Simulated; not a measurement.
## Y2CF2/Y2CF2 (MXene multilayer): the gap up the ladder of methods

What gap does each level of theory give for Y2CF2/Y2CF2 (MXene multilayer), and in what time?

Calculated with an electronic-structure code; density functionals, hybrids and G0W0, plane waves, PAW.

## Step 1: The structure

The cell holds 10 atoms: 2 C, 4 Y and 4 F. Its edges and angles: a = 3.591 Å, b = 3.591 Å, c = 46.300 Å, α = 90.0°, β = 90.0°, γ = 120.0°. It derives from C1F2Y2. Regions: layer 1 (Y2CF2), 5 atoms (1 C, 2 Y and 2 F); layer 2 (Y2CF2), 5 atoms (1 C, 2 Y and 2 F). Vacuum lies along c.

The structure was relaxed with PBE-D3(BJ). In the band run's own cell and settings the largest force is 0.07 eV/Å. The runs that relaxed it are not among those shown. The default PAW set here is soft_2. Its files were made with PBE. The Coulomb interaction is cut off across the vacuum.

## Step 2: PBE on the 6×6×1 mesh

Levels along a band path and on the mesh show where this functional puts the band edges.

This step: DFT, PBE, plane waves, PAW.

Contents of input.yaml:

```yaml
crystal:
  lattice:
    - [3.5911971115, 0.0, 0.0]
    - [-1.7955985558, 3.1100679286, 0.0]
    - [0.0, 0.0, 46.3]
  atoms:
    - { symbol: C, position: [0.0, 0.0, 0.4297657445] }
    - { symbol: "Y", position: [0.3333333333, 0.6666666667, 0.4591384985] }
    - { symbol: "Y", position: [0.6666666667, 0.3333333333, 0.4002769167] }
    - { symbol: F, position: [0.6666666667, 0.3333333333, 0.4834332773] }
    - { symbol: F, position: [0.3333333333, 0.6666666667, 0.375222731] }
    - { symbol: C, position: [0.0, 0.0, 0.5702342555] }
    - { symbol: "Y", position: [0.3333333333, 0.6666666667, 0.5997230833] }
    - { symbol: "Y", position: [0.6666666667, 0.3333333333, 0.5408615015] }
    - { symbol: F, position: [0.6666666667, 0.3333333333, 0.624777269] }
    - { symbol: F, position: [0.3333333333, 0.6666666667, 0.5165667227] }
  periodic: [true, true, false]
kpoints:
  mp_grid: { grid: [6, 6, 1] }
  band_path:
    path:
      - [0, 0, 0]
      - [0.5, 0, 0]
      - [0.3333333333333, 0.3333333333333, 0]
      - [0, 0, 0]
    npoints: 10
hamiltonian:
  xc: pbe
scf:
  occupations: { method: fermi_dirac, width: 0.02 }
  n_extra_bands: 7
output:
  eigenvalues: true
  forces: true
  stress: true
  write_density: true
  write_potential: true
  elf: true
  volumetric_format: npy
```

Run with:

```
$ dft run input.yaml --threads 4 --pin off --max-ram 17510MiB --backend cpu --events-out ev --progress --plain --runs-dir out
```

Numbers of over 12 decimals in the logs are rounded to 6 here.

The log of the run:

```text
scf.n_extra_bands = 7 over 40 filled bands (N_el = 80.0): the run solves 47 bands
Engine: dft, aarch64-unknown-linux-gnu
Pseudopotentials: kind: paw
Pseudopotential: C, paw, valence charge 4, recommended cutoff 420 eV (normal), C.paw
Pseudopotential: Y, paw, valence charge 11, recommended cutoff 420 eV (normal), Y.paw
Pseudopotential: F, paw, valence charge 7, recommended cutoff 420 eV (normal), F.paw
Functional definition: PBE
  parameter kappa = 0.804
  parameter beta = 0.066725
  exchange = pbe_x(kappa = kappa, mu = beta*pi^2/3)
  correlation = pbe_c(beta = beta)
Crystal: 10 atoms, lattice volume = 517.119 Å³
Basis set: ecut = 420 eV, 9935 PW (Γ), exchange–correlation on 50×50×640 points (8 copies of the dense FFT grid, shifted against one another)
Bands: 47, of which v1, the nominal top of the filled ones, is band 40 counted from 1 (39 counted from 0)
Symmetry: 12 space group operations
Space group: P-3m1 (ITA 164), of the structure as read, at distance tolerance 8.0e-5 Å
k-points: 7 of 36
Non-local potential: C, projectors of the file, l = 0: 2, l = 1: 2, l = 2: 1
Non-local potential: Y, projectors of the file, l = 0: 3, l = 1: 2, l = 2: 2, l = 3: 1
Non-local potential: F, projectors of the file, l = 0: 2, l = 1: 2, l = 2: 1
PAW form: soft (Blöchl's): semilocal exchange-correlation on the pseudo side does not see the compensation charge
PAW one-centre angular grid: C, 110 points (default); XC on 64 Gauss nodes
PAW one-centre angular grid: Y, 590 points (default); XC on 64 Gauss nodes
PAW one-centre angular grid: F, 110 points (default); XC on 64 Gauss nodes
Initial density: superposition of atomic densities (neutral atoms: chi_scale 0, normalization atom), corrected by the library's trained network
Initial wavefunctions: pseudopotential atomic-orbital guess
Functional: x = pbe(κ = 0.804, μ = 0.219515), c = pbe(β = 0.066725)
SCF iter   1: F=—  HF=-19143.005333 eV  |F-HF|=—  |Δ(HF+E_count)|=         —  Δρ=2.53e-3  dr2=3.42e-2  ethr=1.77e-3  ⟨swp⟩=19.4  Hψ=2123  notcnv=0  defer=1
preconditioner: auto → Resta (q_TF=auto, 1.999 Å⁻¹)  ε∞=1.8  [insulator: Δε(μ)=1.102 eV  Ē_g=15.877 eV  σ=0.020 eV  W_gap=1.00  n_scr=28 (ndim 8)  ℏωp=13.9 eV  f_vac=0.699  D(μ)=0.00/eV (n_scr^D=0)  ε∞_Penn≈1.8  vacuum switching on, ρ_ref=1.8e-2 e/Å³]
SCF iter   2: F=—  HF=-19143.001615 eV  |F-HF|=—  |Δ(HF+E_count)|=   3.72e-3  Δρ=1.42e-3  dr2=2.77e-2  ethr=4.27e-5  ⟨swp⟩=5.6  Hψ=816  notcnv=0  defer=16
SCF iter   3: F=—  HF=-19143.000143 eV  |F-HF|=—  |Δ(HF+E_count)|=   1.47e-3  Δρ=8.50e-4  dr2=1.72e-2  ethr=3.46e-5  ⟨swp⟩=4.1  Hψ=496  notcnv=0  defer=16
SCF iter   4: F=—  HF=-19142.998252 eV  |F-HF|=—  |Δ(HF+E_count)|=   1.89e-3  Δρ=2.76e-4  dr2=3.00e-4  ethr=2.15e-5  ⟨swp⟩=3.4  Hψ=471  notcnv=0  defer=15
SCF iter   5: F=—  HF=-19142.998218 eV  |F-HF|=—  |Δ(HF+E_count)|=   3.42e-5  Δρ=1.09e-4  dr2=4.06e-5  ethr=3.75e-7  ⟨swp⟩=3.6  Hψ=741  notcnv=0  defer=15
SCF iter   6: F=—  HF=-19142.998593 eV  |F-HF|=—  |Δ(HF+E_count)|=   3.75e-4  Δρ=8.49e-5  dr2=2.79e-5  ethr=5.07e-8  ⟨swp⟩=3.1  Hψ=681  notcnv=0  defer=15
SCF iter   7: F=—  HF=-19142.998589 eV  |F-HF|=—  |Δ(HF+E_count)|=   3.51e-6  Δρ=2.66e-5  dr2=3.59e-6  ethr=3.49e-8  ⟨swp⟩=3.0  Hψ=602  notcnv=0  defer=15
SCF iter   8: F=—  HF=-19142.998588 eV  |F-HF|=—  |Δ(HF+E_count)|=   8.40e-7  Δρ=7.59e-6  dr2=2.32e-7  ethr=4.49e-9  ⟨swp⟩=2.9  Hψ=653  notcnv=0  defer=15
SCF iter   9: F=-19142.998589 eV  HF=-19142.998589 eV  |F-HF|=7.03e-9  |Δ(HF+E_count)|=   2.63e-7  Δρ=3.80e-6  dr2=7.31e-8  ethr=1.25e-10  ⟨swp⟩=27.4  Hψ=3670  notcnv=0
SCF 1 converged in 9 iterations: F = -19142.998589 eV  dr2 = 7.31e-8
[...]
NSCF: frozen V_eff on 31 k-points
WARN: The output density's exchange-correlation potential varies sharply where the density is thin. Do not read a vacuum level from v_tot or v_xc, or from such a field of the output density. On a cell that repeats whose density bears no net charge and no dipole along the vacuum's axis use v_es (v_loc + v_h of the components); under efield.dipole_correction with no amplitude use v_es + v_field, which holds any externa [...]
SCF converged after 9 iterations
Free energy (F): -19142.998589 eV
Harris-Foulkes:  -19142.998589 eV  (|F-HF|=7.03e-9)
Internal energy: -19142.998589 eV  (E = F + TS)
E sigma→0 (E₀):  -19142.998589 eV
Fermi energy:    -3.680792 eV
--- Per-component energies (eV) ---
  E_band       = -1566.086370
  E_kinetic    = 2229.514419
  E_local      = -380536.752417  (includes V_loc(G=0)·N_el)
  E_nonlocal   = 544.798721
  E_hartree    = 189009.430957
  E_xc         = -1115.721394
  E_vxc        = -1333.775875  (∫ρ·V_xc dr)
  E_paw        = -12300.625048  (= ΣΔE_a)
  E_vpaw       = -488.751367  (= ΣTr[D̂ρ^β])
  E_aug_tail   = 0.008291  (compensation charges beyond the density's cutoff)
  E_ewald      = 183026.347881
  E_smearing   = -0.000000  (= −TS)
  E_closure    = 0.000000  (closes the sum)
  Σ components = -19142.998589   (vs F -19142.998589, Δ=0.00e0)
--- Forces (eV/Å), atoms counted from 1 ---
  atom   1  C      0.00000000    -0.00000000    -0.01568491
  atom   2  Y     -0.00000000     0.00000000    -0.05032772
  atom   3  Y      0.00000000    -0.00000000    -0.07120633
  atom   4  F      0.00000000    -0.00000000     0.00132971
  atom   5  F      0.00000000     0.00000000    -0.02824989
  atom   6  C      0.00000000     0.00000000     0.01568491
  atom   7  Y     -0.00000000     0.00000000     0.07120633
  atom   8  Y      0.00000000    -0.00000000     0.05032772
  atom   9  F     -0.00000000    -0.00000000     0.02824989
  atom  10  F     -0.00000000     0.00000000    -0.00132971
  max |Σ_I F_I| component: 3.47e-18 eV/Å
--- 2D stress c σ (N/m, compression-positive) ---
        2.857861      -0.000000       0.000000
       -0.000000       2.857861       0.000000
        0.000000       0.000000       0.000000
  P = ½ c Tr σ = 2.8579 N/m
--- Band table (eV; the first three rows and the last of 7) ---
  k-point 0: bands = [... 36 lower, -4.2436, -4.2436, -4.2430, -4.2430, -1.4124 (-1.4125°), -1.3900 (-1.3900°), -1.1422, -1.1422, ... 3 higher]
  k-point 1: bands = [... 36 lower, -4.9024, -4.8161, -4.3448, -4.3105, -1.8707, -1.7779, -1.1519 (-1.1519°), -1.0314 (-1.0314°), ... 3 higher]
  k-point 2: bands = [... 36 lower, -4.9584, -4.9108, -4.4174, -4.3930, -2.7760, -2.6140, -0.5328, -0.2734, ... 3 higher]
  k-point 6: bands = [... 36 lower, -5.3869, -5.3869, -4.8265, -4.7983, -1.4023, -1.1840, -0.3802, -0.3802, ... 3 higher]
  ° read free of the cell's end (the report's vacuum.weakly_bound_levels)
```

It took 11 s on 4 threads of Arm Neoverse V1, shared host; peak memory 1.1 GiB.

The column dr2 measures how far the density is from self-consistency, as an energy; F and HF (Harris–Foulkes) agree once it is small.

This step gave:

- filled bands: 40
- gap: 1.118 eV
- valence top at: Γ
- conduction bottom at: M
- least direct gap: 1.278 eV
- cell height: 46.30 Å
- thickness between outer atoms: 11.55 Å
- ionisation potential (top face): 4.243 eV
- electron affinity (top face): 3.125 eV

Over mesh and path the gap is 1.118 eV, from k = Γ to k = (0.500, 0.000, 0.000). The least direct gap found is 1.278 eV, at k = (0.500, 0.000, 0.000). The program's warnings for this run: xc potential rough in thin density.

## Step 3: PBE+SOC on the 6×6×1 mesh

This run has two-component orbitals with spin-orbit coupling.

This step: DFT, PBE with spin-orbit coupling, plane waves, PAW.

Changes to input.yaml since step 2:

```diff
@@ -20,8 +20,4 @@
   band_path:
-    path:
-      - [0, 0, 0]
-      - [0.5, 0, 0]
-      - [0.3333333333333, 0.3333333333333, 0]
-      - [0, 0, 0]
-    npoints: 10
+    path: [[0.0, 0.0, 0.0], [0.5, 0.0, 0.0], [0.3333333333, 0.3333333333, 0.0]]
+    npoints: 1
 hamiltonian:
@@ -30,3 +26,6 @@
   occupations: { method: fermi_dirac, width: 0.02 }
-  n_extra_bands: 7
+  n_extra_bands: 14
+magnetization:
+  noncollinear: true
+  spin_orbit: true
 output:
```

The log of the run:

```text
[...]
non-collinear run that drives no moment, with spin-orbit: no starting moment large enough to seed its density (crystal.atoms[].spin), no starting occupations that ask for one, no magnetisation constraint and no magnetic field, so the semilocal B_xc is pinned to zero
Crystal: 10 atoms, lattice volume = 517.119 Å³
Basis set: ecut = 420 eV, 9935 PW (Γ), exchange–correlation on 50×50×640 points (8 copies of the dense FFT grid, shifted against one another)
Bands: 94, of which v1, the nominal top of the filled ones, is band 80 counted from 1 (79 counted from 0)
Symmetry: 12 space group operations + 12 with time reversal
[...]
k-points: 7 of 36
Projection manifold: j_resolved (fully-relativistic pseudo-atomic orbitals)
[...]
atom   8  Y      0.00000000    -0.00000000     0.05152687
  atom   9  F     -0.00000000     0.00000000     0.02850379
  atom  10  F     -0.00000000    -0.00000000    -0.00175863
  max |Σ_I F_I| component: 2.60e-18 eV/Å
--- 2D stress c σ (N/m, compression-positive) ---
        2.853819       0.000000       0.000000
        0.000000       2.853819       0.000000
        0.000000       0.000000       0.000000
  P = ½ c Tr σ = 2.8538 N/m
--- Band table (eV; the first three rows and the last of 7) ---
  k-point 0: bands = [... 76 lower, -4.2389, -4.2389, -4.2383, -4.2383, -1.4119 (-1.4119°), -1.4119 (-1.4119°), -1.3894 (-1.3895°), -1.3894 (-1.3895°), ... 10 higher]
  k-point 1: bands = [... 76 lower, -4.3435, -4.3435, -4.3093, -4.3093, -1.8695, -1.8695, -1.7766, -1.7766, ... 10 higher]
  k-point 2: bands = [... 76 lower, -4.4150, -4.4150, -4.3907, -4.3907, -2.7746, -2.7746, -2.6126, -2.6126, ... 10 higher]
  k-point 6: bands = [... 76 lower, -4.8242, -4.8242, -4.7962, -4.7962, -1.4011, -1.4011, -1.1829, -1.1829, ... 10 higher]
  ° read free of the cell's end (the report's vacuum.weakly_bound_levels)
[key lines of the parts left out:]
SCF converged after 12 iterations
Magnetization: |M| = 0.0000 μB,  M = (+0.0000, +0.0000, +0.0000) μB
Free energy (F): -19145.907301 eV
Fermi energy:    -3.679399 eV
```

Elapsed: 56 s, on 4 threads; peak memory 3.2 GiB; 3.6 min of CPU time.

Numbers from this step:

- gap: 1.114 eV
- valence top at: Γ
- conduction bottom at: M
- least direct gap: 1.275 eV
- cell height: 46.30 Å
- thickness between outer atoms: 11.55 Å
- ionisation potential (top face): 4.238 eV
- electron affinity (top face): 3.124 eV

Over mesh and listed points the gap is 1.114 eV, from k = Γ to k = (0.500, 0.000, 0.000). The least direct gap found is 1.275 eV, at k = (0.500, 0.000, 0.000). PBE+SOC against PBE: 1.114 − 1.118 = −0.004 eV, with the same mesh, set of files (read in its fully relativistic form for the spin-orbit run) and cutoff, and both edges at the same k points. The spin-orbit run sees mesh and listed points alone, so its gap is an upper bound: the coupling can move an edge off these points, and the change over the zone, its sign included where it is small, is not known. The program's warnings for this run: xc potential rough in thin density.

## Step 4: HSE06 on the 6×6×1 mesh

HSE06 mixes in a quarter of exact exchange at short range.

This step: DFT, HSE06, plane waves, PAW.

Changes to input.yaml since step 3:

```diff
@@ -23,16 +23,7 @@
 hamiltonian:
-  xc: pbe
+  xc: hse06
 scf:
-  occupations: { method: fermi_dirac, width: 0.02 }
-  n_extra_bands: 14
-magnetization:
-  noncollinear: true
-  spin_orbit: true
+  occupations: { method: fixed }
+  n_extra_bands: 7
 output:
   eigenvalues: true
-  forces: true
-  stress: true
-  write_density: true
-  write_potential: true
-  elf: true
-  volumetric_format: npy
```

The log of the run:

```text
[...]
davidson cushion auto → on  (no smearing: the cushion is to keep the highest requested band from converging to the state above it; pin scf.eigensolver.cushion to override)
Crystal: 10 atoms, lattice volume = 517.119 Å³
Basis set: ecut = 420 eV, 9935 PW (Γ)
Bands: 47, of which v1, the nominal top of the filled ones, is band 40 counted from 1 (39 counted from 0)
Symmetry: 12 space group operations
[...]
k-points: 7 of 36
[...]
k-point 0: bands = [... 36 lower, -4.6048, -4.6048, -4.6021, -4.6021, -1.0442, -1.0245, -0.4828, -0.4828, ... 3 higher]
  k-point 1: bands = [... 36 lower, -5.3273, -5.2457, -4.7115, -4.6794, -1.3190, -1.2140, -0.7050, -0.6229, ... 3 higher]
  k-point 2: bands = [... 36 lower, -5.4692, -5.4275, -4.8071, -4.7838, -2.3070, -2.1381, 0.0362, 0.2733, ... 3 higher]
  k-point 6: bands = [... 36 lower, -5.9339, -5.9339, -5.3111, -5.2833, -0.8123, -0.5568, 0.3205, 0.3205, ... 3 higher]
  the weakly bound empty levels are not read free of the cell's end (exact_exchange)
[key lines of the parts left out:]
Free energy (F): -19152.757968 eV
Fermi energy:    -4.602071 eV
```

The job ended after 3.1 min (4 threads; peak memory 9.3 GiB).

Numbers from this step:

* gap: 1.912 eV
* valence top at: Γ
* conduction bottom at: M
* least direct gap: 2.115 eV
* ionisation potential (top face): 4.602 eV
* electron affinity (top face): 2.690 eV
* exact-exchange fraction: 0.25

Over mesh and listed points the gap is 1.912 eV, from k = Γ to k = (0.500, 0.000, 0.000). The least direct gap found is 2.115 eV, at k = (0.500, 0.000, 0.000). HSE06 against PBE: 1.912 − 1.118 = +0.794 eV, with the same mesh, files and cutoff, and both edges at the same k points.

(Part 1 of 2 ends here.)

[Paths, hosts, dates, memory and timing lines, banners, echoed tables and standing remarks are left out of the program output.]

[Logs are printed without paths, hosts, clocks, repeated set-up lines and the standing remarks that a program may print on its own settings, such as how far it seeks lower states.]

[Runs of the session that timed out or met a known fault of the program may be left out.]

[Cells called generated may have been cut or substituted from an entry of the Crystallography Open Database or the Materials Project.]

[Hosts, paths, dates, database ids (printed as entryN), source tags and the programs' standing remarks are cut or masked in the printed files.]
